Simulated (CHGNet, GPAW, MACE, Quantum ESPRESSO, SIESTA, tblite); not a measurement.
# Which site? Bi in place of Cu in Σ13 (320)[001] symmetric tilt boundary in Cu with 13 % Al, 8 of 10 solute atoms at the boundaries (76 atoms), by several methods

Aim: compare the energies of Bi in place of Cu at unlike sites of Σ13 (320)[001] symmetric tilt boundary in Cu with 13 % Al, 8 of 10 solute atoms at the boundaries (76 atoms), with plane waves as the reference.

The results are calculated values.

In doubt: a PseudoDojo file used here is known to give poor structures and forces (SIESTA), which bears on pressures, cells, forces and phonons.

### 1. The cell

The cell holds 76 atoms (10 Al and 66 Cu), with edges of 7.37, 6.89 and 19.81 Å. Recipe: Two grains of Cu, mirror images, two boundaries a cell, the joint chosen and relaxed with the MACE-MP-0b2 potential; the cell scaled by Vegard's rule for 10 Al among 76 atoms, 8 of them put at random on the 25 sites nearest the other grain and the rest on the 25 sites farthest from it; atoms relaxed with that potential at fixed cell. Lattice constants are starting values near those of PBE. Then the atoms were relaxed with MACE MP-0b3 medium in the fixed cell. Regions: lower grain, 42 atoms; upper grain, 34 atoms.

### 2. The reference input

Quantum ESPRESSO 7.5: Kohn-Sham DFT, PBE, SSSP efficiency 1.3.0 pseudopotentials, plane waves. Its input, pw.in, for the unchanged cell:

```
&control
  calculation = 'scf'
  pseudo_dir = './pseudo'
  outdir = './tmp'
  disk_io = 'none'
  tprnfor = .true.
  tstress = .true.
/
&system
  ibrav = 0
  nat = 76
  ntyp = 2
  ecutwfc = 60
  ecutrho = 480
  nosym = .true.
  occupations = 'smearing'
  smearing = 'fd'
  degauss = 0.003675
/
&electrons
  conv_thr = 3.8e-07
  electron_maxstep = 100
  mixing_beta = 0.2
  mixing_mode = 'local-TF'
  diagonalization = 'david'
/
ATOMIC_SPECIES
Al 26.982 Al.upf
Cu 63.546 Cu.upf
CELL_PARAMETERS angstrom
7.36996 0.00000 0.00000
1.84249 6.64319 0.00000
0.00000 0.00000 19.80960
ATOMIC_POSITIONS crystal
Al 0.18052 0.25917 0.00134
Cu 0.28691 0.85136 0.99944
Al 0.39032 0.49470 0.05905
Cu 0.48376 0.07867 0.06616
[... 70 atom lines left out ...]
Cu 0.82726 0.68671 0.56629
Cu 0.92054 0.29943 0.55728
K_POINTS gamma
```

```console
$ OMP_NUM_THREADS=1 mpirun -np 4 pw.x -in pw.in > output.txt
```

The job ended after 5.2 min (4 MPI ranks of Arm Neoverse V2, shared host; peak memory 4.5 GiB).

It converged with an r.m.s. force component of 0.10 eV/Å and a pressure of -2.6 GPa.

### 3. Programs and settings

The levels share the cells and solve them as single points, though not every level runs every cell. CPU time is summed over a level's finished runs, on a host shared with the other runs, so it is rough; the force column is the median over cells of the r.m.s. difference of force components from the reference.

| level | basis or training data | k-points | runs finished | CPU time | peak memory (GiB) | force difference (meV/Å) |
| --- | --- | --- | --- | --- | --- | --- |
| QE, PBE | plane waves, SSSP efficiency, 60/480 Ry | Γ | 6 of 6 | 2.2 h | 4.5 | reference |
| GPAW dzp, PBE | dzp orbitals, PAW, h 0.18 Å | Γ | 5 of 5 | - | - | 38 |
| SIESTA DZP, PBE | DZP orbitals, shift 0.01 Ry, mesh 500 Ry | Γ | 5 of 5 | - | - | 75 |
| tblite GFN1-xTB | tight binding with its own dispersion term | Γ | 5 of 5 | - | - | 262 |
| CHGNet r2SCAN | trained on r2SCAN plane-wave data | - | 6 of 6 | - | - | 119 |
| MACE MP-0b3 medium | trained on PBE(+U) plane-wave data | - | 6 of 6 | - | - | 104 |

The reference's own r.m.s. force component runs from 101 to 110 meV/Å over these cells. MACE MP-0b3 medium relaxed the atoms, so in the cells that it relaxed its own forces are small, and its entry isn't an independent test there.

### 4. The sites

Each changed cell was relaxed with MACE MP-0b3 medium before the single points. Neighbours are the site's nearest atoms before the change.

| site | nearest atoms | their mean distance (Å) | atoms within 6 Å | region | largest move on relaxing (Å) | longest force left in the reference (eV/Å) |
| --- | --- | --- | --- | --- | --- | --- |
| Cu50 | Cu12 | 2.60 | 76 | lower grain | 1.16 | 0.42 |
| Cu19 | AlCu9 | 2.52 | 68 | lower grain | 0.50 | 0.51 |
| Cu46 | AlCu11 | 2.59 | 73 | lower grain | 0.29 | 0.38 |
| Cu4 | Al3Cu9 | 2.65 | 73 | lower grain | 0.73 | 0.52 |
| Cu65 | Al2Cu10 | 2.59 | 74 | upper grain | 1.30 | 0.43 |

### 5. Site energies

All changed cells hold the same atoms, so within one level their energies compare with no chemical potential. Energies in eV, less that of Cu50, the reference's cheapest site; the last column is the largest deviation from the reference once each row's mean is taken off.

| level | Cu50 | Cu19 | Cu46 | Cu4 | Cu65 | cheapest | largest deviation |
| --- | --- | --- | --- | --- | --- | --- | --- |
| QE, PBE | 0.00 | 0.18 | 0.86 | 1.00 | 1.13 | Cu50 | - |
| GPAW dzp, PBE | 0.00 | 0.23 | 0.90 | 1.13 | 1.20 | Cu50 | 0.07 |
| SIESTA DZP, PBE | 0.00 | 0.42 | 0.96 | 1.29 | 1.34 | Cu50 | 0.17 |
| tblite GFN1-xTB | 0.00 | 0.40 | 0.23 | 0.68 | 0.32 | Cu50 | 0.52 |
| CHGNet r2SCAN | 0.00 | 0.02 | 0.54 | 0.22 | 0.43 | Cu50 | 0.39 |
| MACE MP-0b3 medium | 0.00 | 0.25 | 0.60 | 0.19 | 0.77 | Cu50 | 0.54 |

### 6. Findings

In the reference the cheapest site is Cu50 (Cu12, lower grain) and the dearest Cu65 (Al2Cu10, upper grain), 1.1 eV higher. All 5 other levels pick the same cheapest site, and 2 give the whole order. GPAW dzp, PBE follows the reference most closely (0.07 eV at worst) and MACE MP-0b3 medium least (0.54 eV).

The other programs at PBE deviate by 0.17 eV at most, the learned potentials by 0.39 to 0.54 eV.

**Limits.** The geometries are those of MACE MP-0b3 medium; forces of up to 0.52 eV/Å remain in the reference, so relaxing in DFT would lower the energies, by amounts that can differ from site to site and can change the order. For MACE MP-0b3 medium alone these are relaxed energies. Defects interact with their periodic images. Atoms moved by over 1 Å in some relaxations, so part of the differences can come from the host's rearranging. Only 5 of the 66 Cu sites are compared. Learned potentials don't solve for electrons, so the charge or spin state of a defect can't be set in them. The reference samples only Γ, in a cell whose shortest periodic width is 7 Å. The reference isn't exact: its cutoffs and mesh weren't converged further here. SIESTA's automatically made basis is far from complete, and its potentials were converted by us (checked for H, C, O, Si, Ge and Ca alone). The learned potentials mimic data converged in k, so the sampling error of the reference's coarse mesh counts against them here, while programs on the same mesh share it. The reference has no spin polarisation, so local moments can't form. Where levels are smeared, the DFT runs use Fermi–Dirac occupations at 580 K (0.05 eV), and energies are free energies.

[Logs are printed without paths, hosts, clocks, repeated set-up lines and the standing remarks that a program may print on its own settings, such as how far it seeks lower states.]

[Hosts, paths, dates, database ids (printed as entryN), source tags and the programs' standing remarks are cut or masked in the printed files.]
